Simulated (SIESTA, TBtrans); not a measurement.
**Transport through 2 layers of MgO(001) between Fe(100) leads (relaxed at zero bias, lead layers held)**

Aim: how much does the transmission of 2 layers of MgO(001) between Fe(100) leads (relaxed at zero bias, lead layers held) hang on the level of theory, and what does each level cost? The current runs along the third cell vector; the first and last atoms are layers of the leads.

Main program and level: SIESTA 5.4.2 and TBtrans 5.4.2; PBE, numerical atomic orbitals (DZP), PseudoDojo norm-conserving files converted to PSML; other levels are named step by step, in the first sound run; inputs show where later runs differ.

## (1) Set-up

The cell holds 20 atoms: 16 Fe, 2 O and 2 Mg. Cell: a = 2.830 Å, b = 2.830 Å, c = 27.645 Å, α = 90.0°, β = 90.0°, γ = 90.0°. Regions: left electrode layer, 6 atoms (6 Fe); scattering region, 8 atoms (4 Fe, 2 O and 2 Mg); right electrode layer, 6 atoms (6 Fe). The structure's axis is c.

## (2) Relaxing the channel

The cell was put together by a script, and a conductance hangs on how the channel binds, so the channel relaxes first, in a cell of fixed length. The input lists the atoms that are held; the electrode layers are among them, since they must match the electrode run.

File RELAX.fdf:

```
SystemLabel RELAX
NumberOfAtoms 20
NumberOfSpecies 3
%block ChemicalSpeciesLabel
  1 26 Fe
  2 8 O
  3 12 Mg
%endblock ChemicalSpeciesLabel
LatticeConstant 1.0 Ang
%block LatticeVectors
  2.830000 0.000000 0.000000
  0.000000 2.830000 0.000000
  0.000000 0.000000 27.645000
%endblock LatticeVectors
AtomicCoordinatesFormat Ang
%block AtomicCoordinatesAndAtomicSpecies
  0.000000 0.000000 0.707500 1
  1.415000 1.415000 2.122500 1
  0.000000 0.000000 3.537500 1
  1.415000 1.415000 4.952500 1
  0.000000 0.000000 6.367500 1
  1.415000 1.415000 7.782500 1
  0.000000 0.000000 9.197500 1
  1.415000 1.415000 10.612500 1
  1.415000 1.415000 12.772500 2
  0.000000 0.000000 12.772500 3
  0.000000 0.000000 14.872500 2
  1.415000 1.415000 14.872500 3
  0.000000 0.000000 17.032500 1
  1.415000 1.415000 18.447500 1
  0.000000 0.000000 19.862500 1
  1.415000 1.415000 21.277500 1
  0.000000 0.000000 22.692500 1
  1.415000 1.415000 24.107500 1
  0.000000 0.000000 25.522500 1
  1.415000 1.415000 26.937500 1
%endblock AtomicCoordinatesAndAtomicSpecies
%block DM.InitSpin
  1 2.50
  2 2.50
  3 2.50
  4 2.50
  5 2.50
  6 2.50
  7 2.50
  8 2.50
  13 2.50
  14 2.50
  15 2.50
  16 2.50
  17 2.50
  18 2.50
  19 2.50
  20 2.50
%endblock DM.InitSpin
XC.Functional GGA
XC.Authors PBE
PAO.BasisSize DZP
PAO.EnergyShift 0.01 Ry
PAO.SplitNorm 0.15
Mesh.Cutoff 200 Ry
ElectronicTemperature 1200 K
Spin polarized
MaxSCFIterations 100
SCF.MustConverge false
SCF.DM.Tolerance 0.001
SCF.H.Tolerance 0.01 eV
SCF.Mixer.Method Pulay
SCF.Mixer.Weight 0.1
SCF.Mixer.History 8
WriteMullikenPop 1
%block kgrid.MonkhorstPack
  4 0 0 0.0
  0 4 0 0.0
  0 0 1 0.0
%endblock kgrid.MonkhorstPack
Diag.ParallelOverK true
MD.TypeOfRun Broyden
MD.Steps 14
MD.MaxForceTol 0.1 eV/Ang
MD.MaxDispl 0.15 Ang
Geometry.Must.Converge false
WriteForces true
WriteMDXmol true
%block Geometry.Constraints
  atom [1 -- 6]
  atom [15 -- 20]
%endblock Geometry.Constraints
```

Command:

```sh
OMP_NUM_THREADS=1 mpirun -n 4 siesta RELAX.fdf > relax.out
```

Log:

```text
[set-up: chosen lines alone; mixer, timer, moment and ruler lines and repeats of a warning are left out throughout]
                           *  WELCOME TO SIESTA  *
reinit: Reading from file RELAX.fdf
reinit: System Label: RELAX
Semicore shell(s) with  8 electrons included in the valence for Fe
Semicore shell(s) with  8 electrons included in the valence for Mg
%block PAO.Basis                 # Define Basis set
# WARNING: This information might be incomplete!
Fe                    5                    # Species label, number of l-shells
 n=3   0   1                         # n, l, Nzeta
   2.379
   1.000
 n=4   0   2                         # n, l, Nzeta
   6.575      4.796
   1.000      1.000
 n=3   1   1                         # n, l, Nzeta
   2.635
   1.000
 n=4   1   1                         # n, l, Nzeta
   6.575
   1.000
 n=3   2   2                         # n, l, Nzeta
   4.098      2.575
   1.000      1.000
O                     2                    # Species label, number of l-shells
 n=2   0   2                         # n, l, Nzeta
   3.532      2.299
   1.000      1.000
 n=2   1   2 P   1                   # n, l, Nzeta, Polarization, NzetaPol
   4.300      2.782
   1.000      1.000
Mg                    4                    # Species label, number of l-shells
 n=2   0   1                         # n, l, Nzeta
   2.332
   1.000
 n=3   0   2                         # n, l, Nzeta
   7.124      5.248
   1.000      1.000
 n=2   1   1                         # n, l, Nzeta
   2.593
   1.000
 n=3   1   1                         # n, l, Nzeta
   7.124
   1.000
%endblock PAO.Basis
siesta: System type = bulk
initatomlists: Number of atoms, orbitals, and projectors:     20   348   330
redata: Spin configuration                          = collinear
redata: Mesh Cutoff                                 =   200.0000 Ry
redata: Max. number of SCF Iter                     =      100
Total number of electrons:   288.000000
siesta: k-grid: Number of k-points = 11
  [ 1 -- 6 ]
  [ 15 -- 20 ]
                        Begin Broyden opt. move =      0
Attempting to read DM from file... Failed...
InitMesh: MESH = 30 x 30 x 240 = 216000
InitMesh: Mesh cutoff (required, used) =   200.000   208.301 Ry
[...]
iscf     Eharris(eV)        E_KS(eV)     FreeEng(eV)     dDmax    Ef(eV) dHmax(eV)
   scf:    1   -58449.564395   -58631.227780   -58631.951202  0.581142 -2.182091 19.006728
   scf:    2   -57957.193732   -58423.537031   -58424.216901  0.217437 -2.989778133.493020
   scf:    3   -58619.511029   -58529.217618   -58529.898908  0.058478 -3.008142100.539098
   scf:    4   -58435.778138   -58595.864330   -58596.469110  0.353154 -3.751125 40.336273
   scf:    5   -58642.578753   -58654.500091   -58655.178764  0.072369 -3.985622 41.733291
   scf:    6   -58689.954722   -58680.513391   -58681.180401  0.065377 -4.267242 19.858118
   scf:    7   -58671.333068   -58683.341127   -58684.010265  0.106301 -4.370465 11.610768
   scf:    8   -58684.340792   -58683.850403   -58684.519291  0.004035 -4.368306 10.741885
   scf:    9   -58687.586756   -58686.247282   -58686.914561  0.027080 -4.342176  8.018860
   scf:   10   -58684.690868   -58686.895066   -58687.553122  0.044904 -4.294609  5.569992
   scf:   11   -58687.499504   -58687.412332   -58688.074606  0.017345 -4.307139  1.553714
   scf:   12   -58687.414906   -58687.424759   -58688.086479  0.004675 -4.305204  1.475237
[... 250 or more further cycles, with the geometry moves between them ...]
   scf:   13   -58687.673938   -58687.680732   -58688.321442  0.002729 -4.347680  0.188039
   scf:   14   -58687.681229   -58687.681797   -58688.322504  0.001228 -4.347435  0.178595
   scf:   15   -58687.681691   -58687.681968   -58688.322686  0.000314 -4.347473  0.122943
   scf:   16   -58687.681103   -58687.681791   -58688.322563  0.000377 -4.347329  0.165299
   scf:   17   -58687.681734   -58687.682014   -58688.322798  0.000531 -4.347342  0.136756
   scf:   18   -58687.682396   -58687.682258   -58688.322952  0.000306 -4.347281  0.067550
   scf:   19   -58687.682198   -58687.682255   -58688.323023  0.000349 -4.347107  0.027891
   scf:   20   -58687.681982   -58687.682153   -58688.323028  0.000401 -4.346912  0.039142
   scf:   21   -58687.682159   -58687.682213   -58688.323007  0.000384 -4.347088  0.052138
   scf:   22   -58687.682302   -58687.682273   -58688.323046  0.000139 -4.347082  0.021497
   scf:   23   -58687.682262   -58687.682272   -58688.323054  0.000213 -4.347042  0.013369
   scf:   24   -58687.682233   -58687.682254   -58688.323057  0.000031 -4.347042  0.005457
SCF Convergence by DM+H criterion
max |DM_out - DM_in|         :     0.0000310804
max |H_out - H_in|      (eV) :     0.0054565856
SCF cycle converged after 24 iterations
[...]
siesta: E_KS(eV) =           -58687.6823
[...]
Max    0.082700    constrained
[...]
outcoor: Relaxed atomic coordinates (Ang):
[...]
siesta: Final energy (eV):
siesta:  Band Struct. =  -10376.763711
siesta:       Kinetic =   27575.772822
siesta:       Hartree =   24936.030353
siesta:         Edftu =       0.000000
siesta:       Eso     =       0.000000
siesta:    Ext. field =       0.000000
siesta:         Exch. =   -7956.781453
siesta:         Corr. =    -458.126571
siesta:     Bulk bias =       0.000000
siesta:   Exch.-corr. =   -8414.908025
siesta:  Ion-electron =  -79219.474875
siesta:       Ion-ion =  -23565.102530
siesta:       Ekinion =       0.000000
siesta: D3 dispersion =       0.000000
siesta:         Total =  -58687.682254
siesta:         Fermi =      -4.347042
siesta: Atomic forces (eV/Ang):
siesta:      1   -0.000000   -0.000000   -0.026436
siesta:      2    0.000000    0.000000    0.034204
siesta:      3   -0.000000   -0.000000   -0.022473
siesta:      4    0.000000    0.000000    0.032394
siesta:      5   -0.000000   -0.000000   -0.173333
siesta:      6    0.000002    0.000001   -0.279350
siesta:      7   -0.000004   -0.000003   -0.072046
siesta:      8    0.000001    0.000003    0.078639
siesta:      9    0.000003    0.000000    0.006153
siesta:     10   -0.000003   -0.000001   -0.082700
siesta:     11    0.000003   -0.000004   -0.004272
siesta:     12   -0.000002    0.000004    0.067197
siesta:     13   -0.000002   -0.000002   -0.068948
siesta:     14   -0.000000    0.000001    0.063966
siesta:     15    0.000000   -0.000000    0.280606
siesta:     16   -0.000000    0.000000    0.175215
siesta:     17    0.000000   -0.000000   -0.031442
siesta:     18   -0.000000    0.000000    0.022378
siesta:     19   -0.000000   -0.000000   -0.034367
siesta:     20   -0.000000    0.000000    0.026350
siesta: ----------------------------------------
siesta:    Tot   -0.000003   -0.000000   -0.008265
[...]
WARNING: BASIS_ENTHALPY and BASIS_HARRIS_ENTHALPY files are deprecated. They will be removed in future releases.
[...]
Mulliken Atomic Populations:
Atom #   charge [q] valence [e]      Sz [e]  Species
     1    -0.000130   16.000130    2.201993  Fe
     2    -0.000358   16.000358    2.201189  Fe
     3    -0.000644   16.000644    2.202673  Fe
     4     0.001244   15.998756    2.194191  Fe
     5    -0.009105   16.009105    2.180711  Fe
     6     0.028457   15.971543    2.311603  Fe
     7    -0.101310   16.101310    2.306986  Fe
     8     0.145079   15.854921    2.891702  Fe
     9    -0.940267    6.940267    0.034829  O
    10     0.877450    9.122550   -0.052312  Mg
    11    -0.940468    6.940468    0.034806  O
    12     0.876780    9.123220   -0.052348  Mg
    13     0.144854   15.855146    2.891385  Fe
    14    -0.100902   16.100902    2.307371  Fe
    15     0.028272   15.971728    2.311241  Fe
    16    -0.009054   16.009054    2.180528  Fe
    17     0.001319   15.998681    2.194154  Fe
    18    -0.000657   16.000657    2.202238  Fe
    19    -0.000386   16.000386    2.201081  Fe
    20    -0.000173   16.000173    2.201832  Fe
-------------------------------------------
 Total    -0.000000               36.945852
[...]
Job completed
Job completed
```

Elapsed: 27 min, on 4 MPI ranks of Intel Xeon Platinum 8259CL at 2.50GHz (Skylake/Cascade Lake), shared host; peak memory 1.1 GiB.

Relaxation path:

| step | energy less that of the first step (eV) |
| --- | --- |
| 1 | 0.0000 |
| 2 | -0.0483 |
| 3 | -0.0816 |
| 4 | -0.0473 |
| 5 | -0.0890 |
| 6 | -0.0428 |
| 7 | -0.0874 |
| 8 | -0.1101 |
| 9 | -0.1104 |
| 10 | -0.1107 |
| 11 | -0.1106 |
| 12 | -0.1111 |
| 13 | -0.1114 |
| 14 | -0.1110 |

The atoms that moved most (Å):

| atom | dx | dy | dz | length |
| --- | --- | --- | --- | --- |
| Mg12 | 0.000 | 0.000 | 0.090 | 0.090 |
| Fe8 | 0.000 | 0.000 | -0.090 | 0.090 |
| Fe13 | 0.000 | 0.000 | 0.090 | 0.090 |
| Mg10 | 0.000 | 0.000 | -0.089 | 0.089 |
| O9 | 0.000 | 0.000 | -0.028 | 0.028 |
| O11 | 0.000 | 0.000 | 0.027 | 0.027 |

Final coordinates:

```xyz
20
Lattice="2.8300 0.0000 0.0000 0.0000 2.8300 0.0000 0.0000 0.0000 27.6450" Properties=species:S:1:pos:R:3 pbc="T T T"
Fe    0.0000    0.0000    0.7075
Fe    1.4150    1.4150    2.1225
Fe    0.0000    0.0000    3.5375
Fe    1.4150    1.4150    4.9525
Fe    0.0000    0.0000    6.3675
Fe    1.4150    1.4150    7.7825
Fe    0.0000    0.0000    9.1936
Fe    1.4150    1.4150   10.5223
O     1.4150    1.4150   12.7446
Mg    0.0000    0.0000   12.6833
O     0.0000    0.0000   14.8996
Mg    1.4150    1.4150   14.9629
Fe    0.0000    0.0000   17.1226
Fe    1.4150    1.4150   18.4518
Fe    0.0000    0.0000   19.8625
Fe    1.4150    1.4150   21.2775
Fe    0.0000    0.0000   22.6925
Fe    1.4150    1.4150   24.1075
Fe    0.0000    0.0000   25.5225
Fe    1.4150    1.4150   26.9375
```

Numbers from this step:

- free energy: -58688.3231 eV
- Fermi energy: -4.347 eV
- orbitals: 348
- largest force component on a free atom: 0.0827 eV/Å
- geometry steps: 15

Mulliken moment by atom:

| atom | Mulliken moment (μB) |
| --- | --- |
| Fe1 | 2.20 |
| Fe2 | 2.20 |
| Fe3 | 2.20 |
| Fe4 | 2.19 |
| Fe5 | 2.18 |
| Fe6 | 2.31 |
| Fe7 | 2.31 |
| Fe8 | 2.89 |
| O9 | 0.04 |
| Mg10 | -0.05 |
| O11 | 0.04 |
| Mg12 | -0.05 |
| Fe13 | 2.89 |
| Fe14 | 2.31 |
| Fe15 | 2.31 |
| Fe16 | 2.18 |
| Fe17 | 2.19 |
| Fe18 | 2.20 |
| Fe19 | 2.20 |
| Fe20 | 2.20 |

The path lists 14 of the run's 15 geometries; the energy of the last one is missing from the table. From the first geometry to the last the energy changes by -0.116 eV.

## (3) The electrode

This step: PBE, numerical atomic orbitals (DZP), PseudoDojo norm-conserving files converted to PSML; periodic bulk run (SIESTA 5.4.2).

System of this step: principal layer of the lead. The cell holds 6 atoms: 6 Fe. Its edges and angles: a = 2.830 Å, b = 2.830 Å, c = 8.490 Å, α = 90.0°, β = 90.0°, γ = 90.0°. The structure's axis is c.

The half-infinite leads enter through self-energies, which come from the Hamiltonian of one bulk principal layer. This run also gives the lead's Fermi level, to which the junction is matched.

File ELEC.fdf:

```
SystemLabel ELEC
NumberOfAtoms 6
NumberOfSpecies 3
%block ChemicalSpeciesLabel
  1 26 Fe
  2 8 O
  3 12 Mg
%endblock ChemicalSpeciesLabel
LatticeConstant 1.0 Ang
%block LatticeVectors
  2.830000 0.000000 0.000000
  0.000000 2.830000 0.000000
  0.000000 0.000000 8.490000
%endblock LatticeVectors
AtomicCoordinatesFormat Ang
%block AtomicCoordinatesAndAtomicSpecies
  0.000000 0.000000 0.707500 1
  1.415000 1.415000 2.122500 1
  0.000000 0.000000 3.537500 1
  1.415000 1.415000 4.952500 1
  0.000000 0.000000 6.367500 1
  1.415000 1.415000 7.782500 1
%endblock AtomicCoordinatesAndAtomicSpecies
%block DM.InitSpin
  1 2.50
  2 2.50
  3 2.50
  4 2.50
  5 2.50
  6 2.50
%endblock DM.InitSpin
XC.Functional GGA
XC.Authors PBE
PAO.BasisSize DZP
PAO.EnergyShift 0.01 Ry
PAO.SplitNorm 0.15
Mesh.Cutoff 300 Ry
ElectronicTemperature 300 K
Spin polarized
MaxSCFIterations 200
SCF.MustConverge true
SCF.DM.Tolerance 0.0001
SCF.H.Tolerance 0.001 eV
SCF.Mixer.Method Pulay
SCF.Mixer.Weight 0.05
SCF.Mixer.History 10
WriteMullikenPop 1
%block kgrid.MonkhorstPack
  10 0 0 0.0
  0 10 0 0.0
  0 0 12 0.0
%endblock kgrid.MonkhorstPack
Diag.ParallelOverK true
TS.HS.Save true
TS.DE.Save true
```

Command:

```sh
OMP_NUM_THREADS=1 mpirun -n 4 siesta ELEC.fdf > periodic.lead.out
```

Log:

```text
[set-up: chosen lines alone; mixer, timer, moment and ruler lines and repeats of a warning are left out throughout]
                           *  WELCOME TO SIESTA  *
reinit: Reading from file ELEC.fdf
reinit: System Label: ELEC
Semicore shell(s) with  8 electrons included in the valence for Fe
Semicore shell(s) with  8 electrons included in the valence for Mg
%block PAO.Basis                 # Define Basis set
# WARNING: This information might be incomplete!
Fe                    5                    # Species label, number of l-shells
 n=3   0   1                         # n, l, Nzeta
   2.379
   1.000
 n=4   0   2                         # n, l, Nzeta
   6.575      4.796
   1.000      1.000
 n=3   1   1                         # n, l, Nzeta
   2.635
   1.000
 n=4   1   1                         # n, l, Nzeta
   6.575
   1.000
 n=3   2   2                         # n, l, Nzeta
   4.098      2.575
   1.000      1.000
O                     2                    # Species label, number of l-shells
 n=2   0   2                         # n, l, Nzeta
   3.532      2.299
   1.000      1.000
 n=2   1   2 P   1                   # n, l, Nzeta, Polarization, NzetaPol
   4.300      2.782
   1.000      1.000
Mg                    4                    # Species label, number of l-shells
 n=2   0   1                         # n, l, Nzeta
   2.332
   1.000
 n=3   0   2                         # n, l, Nzeta
   7.124      5.248
   1.000      1.000
 n=2   1   1                         # n, l, Nzeta
   2.593
   1.000
 n=3   1   1                         # n, l, Nzeta
   7.124
   1.000
%endblock PAO.Basis
siesta: System type = bulk
initatomlists: Number of atoms, orbitals, and projectors:      6   114   108
redata: Spin configuration                          = collinear
redata: Mesh Cutoff                                 =   300.0000 Ry
redata: Max. number of SCF Iter                     =      200
Total number of electrons:    96.000000
siesta: k-grid: Number of k-points = 660
Attempting to read DM from file... Failed...
InitMesh: MESH = 30 x 30 x 90 = 81000
InitMesh: Mesh cutoff (required, used) =   300.000   310.579 Ry
[...]
iscf     Eharris(eV)        E_KS(eV)     FreeEng(eV)     dDmax    Ef(eV) dHmax(eV)
   scf:    1   -20381.368298   -20440.048893   -20440.059981  0.475369 -2.209516 11.373366
   scf:    2   -20449.030951   -20444.652220   -20444.663831  0.043651 -2.574338  9.788418
   scf:    3   -20460.742462   -20457.815957   -20457.829179  0.236741 -4.831752  0.725207
   scf:    4   -20457.658561   -20457.832666   -20457.846517  0.024425 -4.557237  0.845384
   scf:    5   -20458.079377   -20457.949096   -20457.963092  0.040020 -4.646375  0.310153
   scf:    6   -20457.978146   -20457.968394   -20457.982692  0.007377 -4.706254  0.057477
   scf:    7   -20457.971244   -20457.969821   -20457.984120  0.006964 -4.715805  0.030360
   scf:    8   -20457.968798   -20457.969661   -20457.984009  0.001794 -4.732223  0.047880
   scf:    9   -20457.970142   -20457.970005   -20457.984333  0.000822 -4.722857  0.003064
   scf:   10   -20457.969983   -20457.969996   -20457.984327  0.000201 -4.723680  0.007815
   scf:   11   -20457.969997   -20457.969996   -20457.984327  0.000028 -4.723648  0.007785
   scf:   12   -20457.970039   -20457.970020   -20457.984336  0.000209 -4.721644  0.001586
mix: Pulay -- inversion failed, > SVD [rank/size] 8 / 9
   scf:   13   -20457.970009   -20457.970016   -20457.984335  0.000104 -4.722594  0.002798
   scf:   14   -20457.970027   -20457.970022   -20457.984336  0.000075 -4.722323  0.000368
SCF Convergence by DM+H criterion
max |DM_out - DM_in|         :     0.0000745800
max |H_out - H_in|      (eV) :     0.0003680665
SCF cycle converged after 14 iterations
[...]
siesta: E_KS(eV) =           -20457.9700
[...]
Max    0.000000    constrained
[...]
siesta: Final energy (eV):
siesta:  Band Struct. =   -3498.849903
siesta:       Kinetic =    9405.910301
siesta:       Hartree =    4999.233143
siesta:         Edftu =       0.000000
siesta:       Eso     =       0.000000
siesta:    Ext. field =       0.000000
siesta:         Exch. =   -2746.903571
siesta:         Corr. =    -157.600973
siesta:     Bulk bias =       0.000000
siesta:   Exch.-corr. =   -2904.504544
siesta:  Ion-electron =  -19987.066973
siesta:       Ion-ion =  -11971.541950
siesta:       Ekinion =       0.000000
siesta: D3 dispersion =       0.000000
siesta:         Total =  -20457.970022
siesta:         Fermi =      -4.722323
[...]
WARNING: BASIS_ENTHALPY and BASIS_HARRIS_ENTHALPY files are deprecated. They will be removed in future releases.
[...]
Mulliken Atomic Populations:
Atom #   charge [q] valence [e]      Sz [e]  Species
     1     0.000000   16.000000    2.231038  Fe
     2     0.000000   16.000000    2.231038  Fe
     3     0.000000   16.000000    2.231038  Fe
     4    -0.000000   16.000000    2.231038  Fe
     5    -0.000000   16.000000    2.231038  Fe
     6    -0.000000   16.000000    2.231038  Fe
-------------------------------------------
 Total     0.000000               13.386227
[...]
Job completed
Job completed
```

It took 78 s on 4 MPI ranks; peak memory 0.81 GiB.

This step gave:

```
free energy                                    : -20457.9843 eV
Fermi energy                                   : -4.722 eV
orbitals                                       : 114
largest coupling past the next principal layer : 0 eV
```

Mulliken moment by atom:

| atom | Mulliken moment (μB) |
| --- | --- |
| Fe1 | 2.23 |
| Fe2 | 2.23 |
| Fe3 | 2.23 |
| Fe4 | 2.23 |
| Fe5 | 2.23 |
| Fe6 | 2.23 |

SIESTA lists orbital radii in bohr. The longest on the lead's atoms, 6.58 bohr, is 3.48 Å, so two such orbitals overlap up to 6.96 Å; the nearest atoms of layers two apart are 10.11 Å apart. The projectors of the pseudopotentials let the Hamiltonian reach a little farther than the overlap.

The open system couples each principal layer to its neighbours alone. The stored Hamiltonian has no element past the next layer.

(Continued in part 2 of 4.)

[Logs are printed without paths, hosts, clocks, repeated set-up lines and the standing remarks that a program may print on its own settings, such as how far it seeks lower states.]

[Hosts, paths, dates, database ids (printed as entryN), source tags and the programs' standing remarks are cut or masked in the printed files.]

[The hand estimate by Mott's formula is printed only where it lies within 25 % of the full integral.]
